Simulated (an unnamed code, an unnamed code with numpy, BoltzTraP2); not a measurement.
# Carriers in Ca2TeSe (invented, alpha-NaFeO2 type), part 3 of 3

Aim: where do the bands of Ca2TeSe (invented, alpha-NaFeO2 type) have their extrema, how heavy are electrons and holes, and what Seebeck coefficient follows?

unnamed code; DFT PBEsol, scalar-relativistic, plane waves, PAW.

So far. Step 7 (Curvature at the band edges): The refined gap is 1.355 eV, 36 meV under the value on the ground-state mesh, which misses an extremum. Spin–orbit coupling is left out, and with these heavy atoms it can move the edges and change the masses. Step 8 (Transport from the interpolated bands): The thermal density-of-states mass of electrons, 0.97 mₑ, agrees with 0.94 mₑ from the curvature and the valley count.

### 9. BoltzTraP2

BoltzTraP2 reads the same dense bands, as an independent check.

This step: DFT PBEsol, scalar-relativistic, plane waves, PAW; rigid bands, constant relaxation time (BoltzTraP2 26.3.1).

On the command line:

```
$ btp2 -vv -n 2 interpolate -m 8 -e -0.1 -E 0.1 boltztrap.boltztrap
$ btp2 -vv -n 2 integrate interpolation.bt2 250:800:250
```

Numbers of over 12 decimals in the logs are rounded to 6 here.

The program printed:

```text
[... loader messages cut ...]
INFO    │ successfully loaded a VASP calculation
INFO    │ Fermi energy: 0.304823
INFO    │ Number of independent second-order linear response tensors: 2
INFO    │ Nvalence (before BANDANA) = 52.0
INFO    │ BANDANA output
INFO    │ 21 0.169333 0.222404 True
INFO    │ 22 0.182669 0.224332 True
INFO    │ 23 0.194420 0.269360 True
INFO    │ 24 0.213013 0.279925 True
INFO    │ 25 0.222256 0.279925 True
INFO    │ 26 0.329723 0.412568 True
INFO    │ 27 0.379810 0.428291 True
INFO    │ 28 0.390255 0.456087 True
INFO    │ 29 0.391273 0.459269 True
INFO    │ Nvalence (after BANDANA chops off low and high lying bands) = 10.0
INFO    │ there are 580 irreducible k points in the input
INFO    │ 4640 irreducible k points have been requested
INFO    │ 12 unique rotations
INFO    │ 55680 total k points in the sphere
INFO    │ 4852 irreducible k points have been generated
INFO    │ the interpolation took 1.49 s
INFO    │ about to save the results to <dir>
INFO    │ saving the results took 0.238 s
INFO    │ successfully loaded a BT2 calculation
INFO    │ Fermi energy: 0.304823
INFO    │ sucessfully loaded interpolation.bt2
INFO    │ rebuilding the bands took 1.68 s
INFO    │ computing the DOS took 1.31 s
INFO    │ smoothing the DOS took 0.000549 s
INFO    │ Temperatures: [250. 500. 750.]
INFO    │ Fermi level from DFT: 0.304823
INFO    │ Refined Fermi level: 0.304968
INFO    │ Intrinsic chemical potential for each T: [0.30496805 0.30496805 0.30496805]
INFO    │ Chemical potentials: [0.19104056 0.19143614 0.19183172 0.19222731 0.19262289 0.19301847
INFO    │  ...
INFO    │ computing the FD moments took 0.164 s
INFO    │ trace output file: interpolation.trace
INFO    │ conductivity/seebeck output file: interpolation.condtens
INFO    │ Hall coefficient output file: interpolation.halltens
INFO    │ JSON output file: interpolation.btj
```

Wall time 9.1 s (2 threads of Intel Xeon Platinum 8488C (Sapphire Rapids), shared host); peak memory 1.2 GiB; 11 s of CPU time.

Resolved: 1.6 or more steps of the interpolation mesh to the thermal or Fermi wavevector, and some 400 points in the thermal shell; interpolated between the rows of .condtens and .halltens to the stated doping; y agrees with x. Transport, by row:

```csv
T (K),"doping (cm^-3, + holes)",mu - E_VBM (eV),S x (uV/K),S z (uV/K),sigma/tau x (1/(Ω m s)),sigma/tau z (1/(Ω m s)),kappa_e/tau x (W/(m K s)),kappa_e/tau z (W/(m K s)),"R_H xyz, B along z (cm³/C)",resolved by the mesh
250,-1.00e21,1.706,-25.2,-24.4,6.52e19,6.32e19,3.89e14,3.82e14,-0.00533,yes
250,-3.00e20,1.518,-52.7,-52.9,2.16e19,2.11e19,1.25e14,1.21e14,-0.0177,yes
250,-1.00e20,1.431,-101.2,-101.7,7.59e18,7.35e18,4.08e13,3.98e13,-0.0531,yes
250,-3.00e19,1.379,-177.7,-178.8,2.35e18,2.27e18,1.17e13,1.13e13,-0.178,no
250,-1.00e19,1.346,-263,-263.2,7.95e17,7.67e17,3.78e12,3.71e12,-0.532,yes
250,-1.00e18,1.293,-457.1,-455.6,8.02e16,7.78e16,3.70e11,3.70e11,-5.31,yes
250,1.00e18,0.0581,446.9,448.1,6.11e16,3.37e16,2.86e11,1.54e11,9.79,yes
250,1.00e19,0.0041,254.2,254.9,6.04e17,3.34e17,2.90e12,1.56e12,0.967,yes
250,3.00e19,-0.0287,170.8,169.9,1.77e18,9.86e17,8.79e12,4.76e12,0.316,yes
250,1.00e20,-0.0824,98.1,93.8,5.53e18,3.06e18,3.02e13,1.63e13,0.0917,yes
250,3.00e20,-0.1671,53,50.3,1.49e19,7.93e18,8.54e13,4.59e13,0.0284,yes
250,1.00e21,-0.3211,30.8,32,3.85e19,2.04e19,2.37e14,1.21e14,0.00747,yes
500,-1.00e21,1.702,-49.6,-49.4,6.45e19,6.28e19,7.48e14,7.31e14,-0.00535,yes
500,-3.00e20,1.509,-100.1,-100.3,2.12e19,2.07e19,2.26e14,2.20e14,-0.0178,yes
500,-1.00e20,1.412,-170.3,-170.7,7.38e18,7.17e18,7.29e13,7.09e13,-0.0532,yes
500,-3.00e19,1.34,-262.8,-263.4,2.26e18,2.19e18,2.14e13,2.08e13,-0.178,yes
500,-1.00e19,1.287,-353.9,-354.4,7.58e17,7.35e17,7.06e12,6.87e12,-0.533,yes
500,-1.00e18,1.185,-550.7,-551.1,7.60e16,7.37e16,7.02e11,6.83e11,-5.33,yes
500,1.00e18,0.165,544.4,541.8,5.55e16,3.04e16,5.14e11,2.72e11,9.33,yes
500,1.00e19,0.0631,348.1,345.3,5.51e17,3.02e17,5.15e12,2.73e12,0.929,yes
500,3.00e19,0.0099,257.7,254.6,1.63e18,8.91e17,1.55e13,8.23e12,0.307,yes
500,1.00e20,-0.061,167.2,163.7,5.22e18,2.82e18,5.20e13,2.76e13,0.0899,yes
500,3.00e20,-0.1539,101.4,98.5,1.42e19,7.52e18,1.55e14,8.04e13,0.0285,yes
500,1.00e21,-0.31,61.3,54.6,3.78e19,1.95e19,4.54e14,2.12e14,0.00759,yes
750,-1.00e21,1.694,-72.9,-73,6.36e19,6.21e19,1.06e15,1.03e15,-0.00536,yes
750,-3.00e20,1.492,-138.4,-138.6,2.08e19,2.03e19,3.15e14,3.07e14,-0.0178,yes
750,-1.00e20,1.38,-217.7,-218.1,7.16e18,6.97e18,1.02e14,9.96e13,-0.0534,yes
750,-3.00e19,1.286,-315.2,-315.6,2.18e18,2.12e18,3.03e13,2.95e13,-0.178,yes
750,-1.00e19,1.211,-408,-408.4,7.30e17,7.09e17,1.01e13,9.78e12,-0.534,yes
750,-1.00e18,1.06,-605.5,-605.9,7.31e16,7.11e16,1.00e12,9.74e11,-5.34,yes
750,1.00e18,0.2929,605.8,600.5,5.04e16,2.71e16,7.18e11,3.58e11,9.09,yes
750,1.00e19,0.1422,408.6,403.2,5.02e17,2.70e17,7.19e12,3.57e12,0.907,yes
750,3.00e19,0.067,316.4,310.9,1.49e18,7.99e17,2.16e13,1.07e13,0.301,yes
750,1.00e20,-0.0248,220.8,214.9,4.80e18,2.56e18,7.18e13,3.53e13,0.0886,yes
750,3.00e20,-0.1303,146.2,139.2,1.33e19,6.96e18,2.12e14,1.01e14,0.0284,yes
750,1.00e21,-0.2932,91,76.4,3.66e19,1.82e19,6.32e14,2.70e14,0.0077,yes
```

### 10. Transport again, with the gap or the interpolation changed

Another number of star functions tests whether the interpolation has settled.

This step: DFT PBEsol, scalar-relativistic, plane waves, PAW (unnamed code with numpy post-processing).

Mean of the diagonal. Table of Seebeck coefficient by n-type doping:

```
n-type doping (cm^-3)  300 K (μV/K)  600 K (μV/K)  900 K (μV/K)
               1.0e17          -681          -774          -783
               1.0e18          -483          -576          -630
               3.0e18          -389          -481          -536
               1.0e19          -288          -378          -433
               3.0e19          -200          -286          -339
               1.0e20          -117          -191          -240
               3.0e20         -63.5          -117          -158
               1.0e21         -29.9         -58.9           -86
```

Mean of the diagonal. Seebeck coefficient against p-type doping:

| p-type doping (cm^-3) | 300 K (μV/K) | 600 K (μV/K) | 900 K (μV/K) |
| --- | --- | --- | --- |
| 1.0e17 | 671 | 769 | 691 |
| 1.0e18 | 473 | 570 | 632 |
| 3.0e18 | 379 | 476 | 538 |
| 1.0e19 | 279 | 373 | 436 |
| 3.0e19 | 192 | 282 | 343 |
| 1.0e20 | 112 | 189 | 245 |
| 3.0e20 | 61.5 | 119 | 167 |
| 1.0e21 | 36.4 | 69.8 | 102 |

Settings: bands on 18×18×18 points, 7658 star functions (12 a point), sums on 120×120×120; no shift of the gap.

For p-type 1e18 cm⁻³ at 900 K the Seebeck coefficient goes from 631 to 632 µV/K.

### 11. Summary of results

```
gap                                                      : 1.355 eV, indirect
valence-band maximum                                     : Γ
conduction-band minimum                                  : F
electron masses (mₑ)                                     : 0.25, 0.263, 1.41
electron valleys                                         : 3
hole masses along [100], from the top branch down (mₑ)   : 0.69, 0.165
hole masses along [001], from the top branch down (mₑ)   : 0.738, 0.738
Seebeck coefficient at 300 K, n-type 1e19 cm⁻³ (x, y, z) : -287, -287, -289 µV/K
Seebeck coefficient at 300 K, p-type 1e19 cm⁻³ (x, y, z) : 279, 279, 277 µV/K
```

**Reading.** Ca2TeSe (invented, alpha-NaFeO2 type) has an indirect gap of 1.36 eV at this level, from Γ to F, with conductivity masses of 0.35 mₑ (from the curvature) for electrons and 0.55 mₑ (thermal average) for holes. The conduction valley is strongly anisotropic: its heaviest mass is 5.6 times its lightest. The valence top is 2-fold degenerate, so holes have several branches whose masses depend on direction. At 1e20 cm⁻³ and 300 K the power factor over τ is larger for electrons, by a factor of 1.7; equal relaxation times are assumed, which favours heavy bands. Between 1e17 and 1e18 cm⁻³ the Seebeck coefficient of holes falls by 198 µV/K, the (k/e) ln 10 = 198 µV/K a decade of a non-degenerate gas. The Lorenz number goes from 1.84 there (1.86 for one parabolic band at constant τ) to 2.43 at 1e21 cm⁻³, near the degenerate limit of 2.44, in 1e-8 V²/K². Semilocal functionals usually give gaps that are too small, and light masses that are too light along with them. Spin–orbit coupling is left out, which can shift and split bands of the heavier elements. The structure was built on a prototype and is not known to exist; its stability against other structures was not tested.

[Launcher and loader lines and one remark on files are left out of these logs.]

[Logs are printed without paths, hosts, clocks, repeated set-up lines and the standing remarks that a program may print on its own settings, such as how far it seeks lower states.]

[Hosts, paths, dates, database ids (printed as entryN), source tags and the programs' standing remarks are cut or masked in the printed files.]
